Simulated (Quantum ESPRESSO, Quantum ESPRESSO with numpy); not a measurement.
# Band extrema and thermoelectric coefficients of Na3SeI (invented, antiperovskite type), part 6 of 6

Wanted: the gap, valleys, effective masses and constant-relaxation-time transport of Na3SeI (invented, antiperovskite type).

Quantum ESPRESSO 7.5; DFT LDA, scalar-relativistic, plane waves, GBRV ultrasoft pseudopotentials.

So far. Step 4 (Ground state): At this level the gap is 2.21 eV on the k-mesh of the self-consistent run, which can miss the band edges. Step 6 (Bands along a path): The path shows a direct gap of 2.21 eV (valence top at Γ, conduction bottom at Γ). The relaxed cell has a = 5.335 Å (conventional setting).

### 9. Curvature at the band edges

Central differences along 13 directions give the curvature at each extremum. Two step lengths are used, which the caption names.

The input, bands.in:

```
&control
  verbosity = 'high'
   calculation = 'bands'
   prefix = 'x'
   outdir = './tmp'
   pseudo_dir = './pseudo'
/
&system
  nbnd = 31
   ibrav = 0
   nat = 5
   ntyp = 3
   ecutwfc = 45.0
   ecutrho = 270.0
   occupations = 'fixed'
/
&electrons
  diago_full_acc = .true.
  diago_thr_init = 1.0d-9
   conv_thr = 1.0d-12
   mixing_beta = 0.7
   electron_maxstep = 100
/
ATOMIC_SPECIES
 I     126.9045  I.upf
 Se     78.9710  Se.upf
 Na     22.9898  Na.upf
CELL_PARAMETERS angstrom
     5.335079231    0.000000000    0.000000000
     0.000000000    5.335079231    0.000000000
     0.000000000    0.000000000    5.335079231
ATOMIC_POSITIONS crystal
 I      0.000000000   0.000000000   0.000000000
 Se     0.500000000   0.500000000   0.500000000
 Na     0.500000000   0.500000000   0.000000000
 Na     0.500000000   0.000000000   0.500000000
 Na     0.000000000   0.500000000   0.500000000
K_POINTS crystal
 159
   0.000000000  0.000000000  0.000000000 1
   0.006792834  0.000000000  0.000000000 1
   0.000000000  0.006792834  0.000000000 1
   0.000000000  0.000000000  0.006792834 1
   0.004803259  0.004803259  0.000000000 1
   0.004803259 -0.004803259  0.000000000 1
   0.004803259  0.000000000  0.004803259 1
   0.004803259  0.000000000 -0.004803259 1
      [... 151 more points cut here ...]
```

Started as:

```sh
$ OMP_NUM_THREADS=1 mpirun -n 4 pw.x -nk 4 -in bands.in > bands.out
```

The program printed:

```text
[banner, memory and clock lines left out]
Program PWSCF v.7.5

     Atomic positions and unit cell read from directory:
     ./tmp/x.save/

     Message from routine setup:
     using ibrav=0 with symmetry is DISCOURAGED, use correct ibrav instead

     G-vector sticks info

     bravais-lattice index     =            0
     lattice parameter (alat)  =      10.0818  a.u.
     unit-cell volume          =    1024.7531 (a.u.)^3
     number of atoms/cell      =            5
     number of atomic types    =            3
     number of electrons       =        40.00
     number of Kohn-Sham states=           31
     kinetic-energy cutoff     =      45.0000  Ry
     charge density cutoff     =     270.0000  Ry
     Exchange-correlation=  SLA  PZ   NOGX NOGC
                           (   1   1   0   0   0   0   0)

     celldm(1)=  10.081839  celldm(2)=   0.000000  celldm(3)=   0.000000
     celldm(4)=   0.000000  celldm(5)=   0.000000  celldm(6)=   0.000000

     crystal axes: (cart. coord. in units of alat)
               a(1) = (   1.000000   0.000000   0.000000 )
               a(2) = (   0.000000   1.000000   0.000000 )
               a(3) = (   0.000000   0.000000   1.000000 )

     reciprocal axes: (cart. coord. in units 2 pi/alat)
               b(1) = (  1.000000  0.000000  0.000000 )
               b(2) = (  0.000000  1.000000  0.000000 )
               b(3) = (  0.000000  0.000000  1.000000 )

     PseudoPot. # 1 for I  read from file:
     ./pseudo/I.upf
     Pseudo is Ultrasoft + core correction, Zval =  7.0
     Using radial grid of  893 points,  6 beta functions with:
                l(1) =   0
                l(2) =   0
                l(3) =   1
                l(4) =   1
                l(5) =   2
                l(6) =   2
     Q(r) pseudized with  8 coefficients,  rinner =    1.500   1.500   1.500
                                                       1.500   1.500

     PseudoPot. # 2 for Se read from file:
     ./pseudo/Se.upf
     Pseudo is Ultrasoft + core correction, Zval =  6.0
     Using radial grid of  877 points,  6 beta functions with:
                l(1) =   0
                l(2) =   0
                l(3) =   1
                l(4) =   1
                l(5) =   2
                l(6) =   2
     Q(r) pseudized with  8 coefficients,  rinner =    1.300   1.300   1.300
                                                       1.300   1.300

     PseudoPot. # 3 for Na read from file:
     ./pseudo/Na.upf
     Pseudo is Ultrasoft, Zval =  9.0
     Using radial grid of  819 points,  5 beta functions with:
                l(1) =   0
                l(2) =   0
                l(3) =   1
                l(4) =   1
                l(5) =   2
     Q(r) pseudized with  8 coefficients,  rinner =    1.250   1.250   1.250
                                                       1.250   1.250

     atomic species   valence    mass     pseudopotential
     I                 7.00   126.90450     I ( 1.00)
     Se                6.00    78.97100     Se( 1.00)
     Na                9.00    22.98980     Na( 1.00)

     48 Sym. Ops., with inversion, found

   Cartesian axes

     site n.     atom                  positions (alat units)
         1        I      tau(   1) = (   0.0000000   0.0000000   0.0000000  )
         2        Se     tau(   2) = (   0.5000000   0.5000000   0.5000000  )
         3        Na     tau(   3) = (   0.5000000   0.5000000   0.0000000  )
         4        Na     tau(   4) = (   0.5000000   0.0000000   0.5000000  )
         5        Na     tau(   5) = (   0.0000000   0.5000000   0.5000000  )

   Crystallographic axes

     site n.     atom                  positions (cryst. coord.)
         1        I      tau(   1) = (  0.0000000  0.0000000  0.0000000  )
         2        Se     tau(   2) = (  0.5000000  0.5000000  0.5000000  )
         3        Na     tau(   3) = (  0.5000000  0.5000000  0.0000000  )
         4        Na     tau(   4) = (  0.5000000  0.0000000  0.5000000  )
         5        Na     tau(   5) = (  0.0000000  0.5000000  0.5000000  )

     number of k points=   159
                       cart. coord. in units 2pi/alat
        k(    1) = (   0.0000000   0.0000000   0.0000000), wk =   0.0125786
        k(    2) = (   0.0067928   0.0000000   0.0000000), wk =   0.0125786
        k(    3) = (   0.0000000   0.0067928   0.0000000), wk =   0.0125786
        k(    4) = (   0.0000000   0.0000000   0.0067928), wk =   0.0125786
        k(    5) = (   0.0048033   0.0048033   0.0000000), wk =   0.0125786
        k(    6) = (   0.0048033  -0.0048033   0.0000000), wk =   0.0125786
        [...]

                       cryst. coord.
        k(    1) = (   0.0000000   0.0000000   0.0000000), wk =   0.0125786
        k(    2) = (   0.0067928   0.0000000   0.0000000), wk =   0.0125786
        k(    3) = (   0.0000000   0.0067928   0.0000000), wk =   0.0125786
        k(    4) = (   0.0000000   0.0000000   0.0067928), wk =   0.0125786
        k(    5) = (   0.0048033   0.0048033   0.0000000), wk =   0.0125786
        k(    6) = (   0.0048033  -0.0048033   0.0000000), wk =   0.0125786
        [...]

     Dense  grid:    76813 G-vectors     FFT dimensions: (  54,  54,  54)

     Smooth grid:    41851 G-vectors     FFT dimensions: (  45,  45,  45)

     Dynamical RAM for                 wfc:       2.47 MB

     Dynamical RAM for     wfc (w. buffer):       2.47 MB

     Dynamical RAM for           str. fact:       3.52 MB

     Dynamical RAM for           local pot:       0.00 MB

     Dynamical RAM for          nlocal pot:       5.98 MB

     Dynamical RAM for                qrad:       3.96 MB

     Dynamical RAM for          rho,v,vnew:       7.12 MB

     Dynamical RAM for           G-vectors:       4.71 MB

     Dynamical RAM for          h,s,v(r/c):       0.18 MB

     Dynamical RAM for          <psi|beta>:       0.04 MB

     Dynamical RAM for                 psi:       4.94 MB

     Dynamical RAM for                hpsi:       4.94 MB

     Dynamical RAM for                spsi:       4.94 MB

     Dynamical RAM for      wfcinit/wfcrot:       4.96 MB

     Dynamical RAM for           addusdens:      56.26 MB

     Check: negative core charge=   -0.000002

     The potential is recalculated from file :
     ./tmp/x.save/charge-density

     Starting wfcs are   23 randomized atomic wfcs +    8 random wfcs

     Band Structure Calculation
     Davidson diagonalization with overlap

     Computing kpt #:     1  of    40 on this pool

     Computing kpt #:     2  of    40 on this pool

     Computing kpt #:     3  of    40 on this pool

     Computing kpt #:     4  of    40 on this pool

     Computing kpt #:     5  of    40 on this pool
     c_bands:  2 eigenvalues not converged

     Computing kpt #:     6  of    40 on this pool

     Computing kpt #:     7  of    40 on this pool

     Computing kpt #:     8  of    40 on this pool

     Computing kpt #:     9  of    40 on this pool

     Computing kpt #:    10  of    40 on this pool

     Computing kpt #:    11  of    40 on this pool

     Computing kpt #:    12  of    40 on this pool

     Computing kpt #:    13  of    40 on this pool

     Computing kpt #:    14  of    40 on this pool

     Computing kpt #:    15  of    40 on this pool
     c_bands:  1 eigenvalues not converged

     Computing kpt #:    16  of    40 on this pool

[...]
c_bands:  2 eigenvalues not converged

[...]
c_bands:  2 eigenvalues not converged

[...]
Computing kpt #:    33  of    40 on this pool

     Computing kpt #:    34  of    40 on this pool

     Computing kpt #:    35  of    40 on this pool

     Computing kpt #:    36  of    40 on this pool

     Computing kpt #:    37  of    40 on this pool

     Computing kpt #:    38  of    40 on this pool

     Computing kpt #:    39  of    40 on this pool

     Computing kpt #:    40  of    40 on this pool

     ethr =  1.00E-09,  avg # of iterations = 72.4

     End of band structure calculation

          k = 0.0000 0.0000 0.0000 (  5185 PWs)   bands (ev):

   -48.5103 -48.5082 -48.5082 -21.0395 -21.0395 -21.0395 -21.0315 -21.0315
   -21.0315 -20.9926 -20.9926 -20.9926  -9.7676  -8.9984   0.1057   0.1057
     0.1057   1.4356   1.4356   1.4356   3.6484   5.6383   5.6383   8.6018
     8.6018   8.6018  10.3951  10.3951  10.3951  10.6053  10.6053

          k = 0.0068 0.0000 0.0000 (  5185 PWs)   bands (ev):

   -48.5103 -48.5082 -48.5082 -21.0395 -21.0395 -21.0395 -21.0315 -21.0315
   -21.0315 -20.9926 -20.9926 -20.9926  -9.7676  -8.9984   0.1055   0.1058
     0.1058   1.4348   1.4354   1.4354   3.6494   5.6386   5.6390   8.6013
     8.6013   8.6020  10.3938  10.3938  10.3940  10.5985  10.6066

          k = 0.0000 0.0068 0.0000 (  5185 PWs)   bands (ev):

   -48.5103 -48.5082 -48.5082 -21.0395 -21.0395 -21.0395 -21.0315 -21.0315
   -21.0315 -20.9926 -20.9926 -20.9926  -9.7676  -8.9984   0.1055   0.1058
     0.1058   1.4348   1.4354   1.4354   3.6494   5.6386   5.6390   8.6013
     8.6013   8.6020  10.3938  10.3938  10.3940  10.5985  10.6066

          k = 0.0000 0.0000 0.0068 (  5185 PWs)   bands (ev):

   -48.5103 -48.5082 -48.5082 -21.0395 -21.0395 -21.0395 -21.0315 -21.0315
   -21.0315 -20.9926 -20.9926 -20.9926  -9.7676  -8.9984   0.1055   0.1058
     0.1058   1.4348   1.4354   1.4354   3.6494   5.6386   5.6390   8.6013
     8.6013   8.6020  10.3938  10.3938  10.3940  10.5985  10.6066

     [... levels at further points cut ...]
          k = 0.2339 0.1555-0.5392 (  5218 PWs)   bands (ev):

   -48.5094 -48.5089 -48.5085 -21.0405 -21.0381 -21.0378 -21.0314 -21.0291
   -21.0268 -21.0161 -20.9913 -20.9857  -9.6906  -8.9341  -0.4110  -0.2627
     0.2538   0.8916   1.0460   1.2406   5.8462   6.1413   6.9254   7.4023
     7.7113   7.8056   9.2382   9.5915  10.3642  10.9344  11.6038

     XML data file, pseudopotentials, collected wavefunctions
```

The job ended after 99 s (4 MPI ranks of Arm Neoverse V2, shared host; peak memory 0.12 GiB).

This step gave:

| Property | Result |
| --- | --- |
| gap | 2.213 eV |
| least direct gap at the extrema | 2.213 eV |

Principal masses from central differences at 0.008 and 0.03 1/Å; none where several bands meet, where no mass tensor could be fitted or where the gap at the point is too small for a parabola; 0.04 and 0.08 1/Å away from Γ, extrapolated to zero step, since the plane-wave count jumps with k. Band extrema:

```csv
band,point,k1,k2,k3,valleys in the zone,degeneracy,E - E_VBM (eV),direct gap there (eV),m1 (m_e),m2 (m_e),m3 (m_e),DOS mass of one valley (m_e),conductivity mass (m_e),non-parabolicity (1/eV)
conduction,Γ,0,0,0,1,1,2.213,2.213,0.237,0.237,0.237,0.237,0.237,-
valence,Γ,0,0,0,1,3,0,2.213,-,-,-,-,-,-
valence,"(0.19,0.19,-0.5)",0.1947,0.1947,0.5,12,1,-0.1925,4.726,0.81,6.95,15.8,4.47,2.08,-
```

Cartesian directions of the cell. Directional masses, by row:

```csv
band,point,branch from the edge,offset from the edge (eV),m along 100 (m_e),m along 010 (m_e),m along 001 (m_e),m along 110 (m_e),m along 101 (m_e),m along 011 (m_e),m along 111 (m_e)
conduction,Γ,1,0,0.237,0.237,0.237,0.237,0.237,0.237,0.237
valence,Γ,1,0,1.92,1.92,1.92,4.97,4.97,4.97,3.24
valence,Γ,2,0,1.92,1.92,1.92,1.92,1.92,1.92,3.24
valence,Γ,3,0,0.332,0.332,0.332,0.3,0.3,0.3,0.291
valence,"(0.19,0.19,-0.5)",1,0,1.45,1.45,15.7,0.81,2.66,2.66,1.18
```

The refined gap is 2.213 eV, within a few meV of the value on the ground-state mesh. The valence top is threefold here, which spin–orbit coupling would split.

### 10. Boltzmann transport at constant relaxation time

Boltzmann transport with one relaxation time: doping only moves the chemical potential, and τ drops out of the Seebeck and Hall coefficients.

This step: DFT LDA, scalar-relativistic, plane waves, GBRV ultrasoft pseudopotentials (Quantum ESPRESSO with numpy post-processing).

Numbers from this step:

| Item | Value |
| --- | --- |
| hole density-of-states mass at 300 K | 4.9 m_e, all valleys |
| electron density-of-states mass at 300 K | 0.238 m_e, all valleys; rough where light |
| gap used | 2.213 eV |

Rigid bands, constant relaxation time; rows that the mesh does not resolve are left out; x, y and z agree. Transport, by row, the first 40 of 47 rows:

```csv
T (K),"doping (cm^-3, + holes)",mu - E_VBM (eV),S x (uV/K),sigma/tau x (1/(Ω m s)),kappa_e/tau x (W/(m K s)),S² sigma/tau x (W/(m K² s)),"R_H, B along z (cm³/C)",Lorenz number (1e-8 V²/K²),conductivity mass (m_e),minority/majority carriers,mean S with tau ~ 1/DOS (uV/K)
300,-1.00e21,3.234,-9.4,5.70e19,4.19e14,5.04e9,-0.00614,2.45,0.494,1.30e-55,1
300,-3.00e20,2.76,-20,2.33e19,1.69e14,9.31e9,-0.0207,2.41,0.362,3.90e-47,-3.4
300,-1.00e20,2.504,-36.7,9.27e18,6.62e13,1.25e10,-0.0624,2.38,0.304,2.40e-42,-16.9
300,-3.00e19,2.349,-73.5,3.13e18,2.09e13,1.69e10,-0.208,2.23,0.27,3.20e-39,-46.8
300,-1.00e19,2.273,-134.2,1.10e18,6.75e12,1.99e10,-0.623,2.04,0.256,1.80e-37,-95.6
300,-3.00e18,2.222,-221.3,3.38e17,1.95e12,1.65e10,-2.08,1.92,0.25,4.20e-36,-176.9
300,-1.00e18,2.188,-310.3,1.14e17,6.39e11,1.09e10,-6.25,1.88,0.248,4.70e-35,-263.1
300,-1.00e17,2.126,-506.1,1.14e16,6.34e10,2.92e9,-62.5,1.85,0.247,5.30e-33,-457.3
300,1.00e17,0.2045,909.9,1.21e15,7.03e9,9.98e8,85,1.94,2.34,5.30e-33,847.7
300,1.00e18,0.1449,711.5,1.21e16,7.03e10,6.11e9,8.5,1.94,2.34,5.30e-35,649.3
300,3.00e18,0.1165,616.9,3.62e16,2.11e11,1.38e10,2.83,1.94,2.34,5.90e-36,554.8
300,1.00e19,0.0851,513.4,1.21e17,7.04e11,3.18e10,0.849,1.95,2.34,5.30e-37,451.4
300,3.00e19,0.0562,419.4,3.61e17,2.11e12,6.36e10,0.282,1.95,2.34,5.70e-38,357.9
300,1.00e20,0.023,317.9,1.20e18,7.08e12,1.21e11,0.0839,1.97,2.35,4.80e-39,257.7
300,3.00e20,-0.0108,229.4,3.58e18,2.15e13,1.88e11,0.0274,2.01,2.36,4.30e-40,171.8
300,1.00e21,-0.0593,144,1.16e19,7.36e13,2.41e11,0.00763,2.11,2.43,2.00e-41,89.1
600,-1.00e21,3.23,-19.2,5.67e19,8.17e14,2.10e10,-0.00614,2.4,0.497,7.10e-28,1.9
600,-3.00e20,2.754,-39.1,2.31e19,3.28e14,3.53e10,-0.0208,2.37,0.366,2.30e-23,-10.6
600,-1.00e20,2.494,-71.8,9.11e18,1.23e14,4.70e10,-0.0627,2.24,0.309,1.10e-20,-38.3
600,-3.00e19,2.331,-134,3.02e18,3.71e13,5.42e10,-0.209,2.05,0.28,8.40e-19,-94.8
600,-1.00e19,2.239,-212,1.05e18,1.20e13,4.71e10,-0.626,1.92,0.269,1.50e-17,-165.9
600,-3.00e18,2.163,-309.1,3.20e17,3.56e12,3.05e10,-2.09,1.86,0.265,2.10e-16,-259.9
600,-1.00e18,2.103,-401.7,1.07e17,1.18e12,1.73e10,-6.26,1.84,0.263,2.10e-15,-351.5
600,-1.00e17,1.982,-599.2,1.07e16,1.18e11,3.85e9,-62.6,1.83,0.263,2.20e-13,-548.5
600,1.00e17,0.474,1010,1.05e15,1.04e10,1.08e9,70.2,1.65,2.67,2.20e-13,942.5
600,1.00e18,0.3549,811.7,1.05e16,1.04e11,6.94e9,7.02,1.65,2.67,2.20e-15,744.1
600,3.00e18,0.2981,717.1,3.16e16,3.13e11,1.63e10,2.34,1.65,2.67,2.40e-16,649.5
600,1.00e19,0.2357,613.4,1.05e17,1.04e12,3.96e10,0.701,1.65,2.68,2.20e-17,545.8
600,3.00e19,0.1786,519,3.16e17,3.13e12,8.50e10,0.233,1.65,2.68,2.40e-18,451.4
600,1.00e20,0.1153,415.9,1.05e18,1.04e13,1.82e11,0.0695,1.65,2.69,2.10e-19,348.7
600,3.00e20,0.0555,323.2,3.12e18,3.10e13,3.26e11,0.0228,1.65,2.71,2.20e-20,256.8
600,1.00e21,-0.0165,225.9,1.01e19,1.00e14,5.15e11,0.00642,1.66,2.79,1.60e-21,162
900,-3.00e20,2.744,-58.2,2.28e19,4.69e14,7.72e10,-0.0209,2.29,0.371,2.90e-15,-19.1
900,-1.00e20,2.478,-103.8,8.87e18,1.70e14,9.56e10,-0.0629,2.13,0.318,2.70e-13,-59.8
900,-3.00e19,2.3,-179.4,2.90e18,5.11e13,9.33e10,-0.21,1.96,0.292,8.90e-12,-131.9
900,-1.00e19,2.187,-263.9,9.96e17,1.68e13,6.94e10,-0.63,1.88,0.283,1.10e-10,-213.1
900,-3.00e18,2.084,-363.8,3.02e17,5.02e12,4.00e10,-2.1,1.84,0.28,1.50e-9,-311.5
900,-1.00e18,1.995,-457.3,1.01e17,1.67e12,2.12e10,-6.3,1.83,0.279,1.40e-8,-404.5
900,-1.00e17,1.815,-655.2,1.01e16,1.67e11,4.35e9,-63,1.83,0.278,1.40e-6,-602.2
900,1.00e17,0.7694,1059,9.00e14,1.09e10,1.01e9,59.6,1.35,3.13,1.40e-6,1001
```

Mean of the diagonal. Table of Seebeck coefficient by p-type doping:

```csv
p-type doping (cm^-3),300 K (μV/K),600 K (μV/K),900 K (μV/K)
1.0e17,910,1010,1059
1.0e18,712,812,861
3.0e18,617,717,766
1.0e19,513,613,662
3.0e19,419,519,568
1.0e20,318,416,464
3.0e20,229,323,370
1.0e21,144,226,269
```

The density of states has structure finer than the step of the table below, so its rows give means over 0.2 eV, whole bins alone (the curve runs from -1.5 to 3.7 eV). Peaks (eV: height): -1.22: 8.30, -0.50: 9.40, -0.30: 15.7, -0.20: 18.3.

The density of states by energy, zero at the valence-band maximum; means over each step:

```csv
energy (eV),density of states (states/eV/cell)
-1.4,4.58
-1.2,6.02
-1.0,3.09
-0.8,1.87
-0.6,5.99
-0.4,10.1
-0.2,10.5
0.0,1.32
0.2,0
0.4,0
0.6,0
0.8,0
1.0,0
1.2,0
1.4,0
1.6,0
1.8,0
2.0,0
2.2,0.0108
2.4,0.0614
2.6,0.112
2.8,0.161
3.0,0.223
3.2,0.295
3.4,0.398
3.6,0.547
```

Settings: bands on 10×10×10 points, 416 star functions (5 a point), sums on 70×70×70; no shift of the gap.

The thermal density-of-states mass of electrons, 0.24 mₑ, agrees with 0.24 mₑ from the curvature and the valley count.

### 11. Outcome

| Item | Value |
| --- | --- |
| gap | 2.213 eV, direct |
| valence-band maximum | Γ |
| conduction-band minimum | Γ |
| electron masses (mₑ) | 0.237, 0.237, 0.237 |
| hole masses along [100], from the top branch down (mₑ) | 1.92, 1.92, 0.332 |
| hole masses along [111], from the top branch down (mₑ) | 3.24, 3.24, 0.291 |
| Seebeck coefficient at 300 K, n-type 1e19 cm⁻³ (x, y, z) | -134, -134, -134 µV/K |
| Seebeck coefficient at 300 K, p-type 1e19 cm⁻³ (x, y, z) | 513, 513, 513 µV/K |

In words: Na3SeI (invented, antiperovskite type) has a direct gap of 2.21 eV at this level, from Γ to Γ, with conductivity masses of 0.24 mₑ (from the curvature) for electrons and 2.3 mₑ (thermal average) for holes. The conduction valley is nearly isotropic. The valence top is 3-fold degenerate, so holes have several branches whose masses depend on direction. Spin–orbit coupling, left out here, would split a branch off, which lowers the hole density of states and the p-type Seebeck coefficient. At 1e20 cm⁻³ and 300 K the power factor over τ is larger for holes, by a factor of 9.7; equal relaxation times are assumed, which favours heavy bands. Between 1e17 and 1e18 cm⁻³ the Seebeck coefficient of holes falls by 198 µV/K, the (k/e) ln 10 = 198 µV/K a decade of a non-degenerate gas. Semilocal functionals usually give gaps that are too small, and light masses that are too light along with them. Spin–orbit coupling is left out, which can shift and split bands of the heavier elements. The structure was built on a prototype and is not known to exist; its stability against other structures was not tested. A zone-centre mode is imaginary: this structure is unstable and would distort.

[Launcher and loader lines and one remark on files are left out of these logs.]

[Logs are printed without paths, hosts, clocks, repeated set-up lines and the standing remarks that a program may print on its own settings, such as how far it seeks lower states.]

[Hosts, paths, dates, database ids (printed as entryN), source tags and the programs' standing remarks are cut or masked in the printed files.]
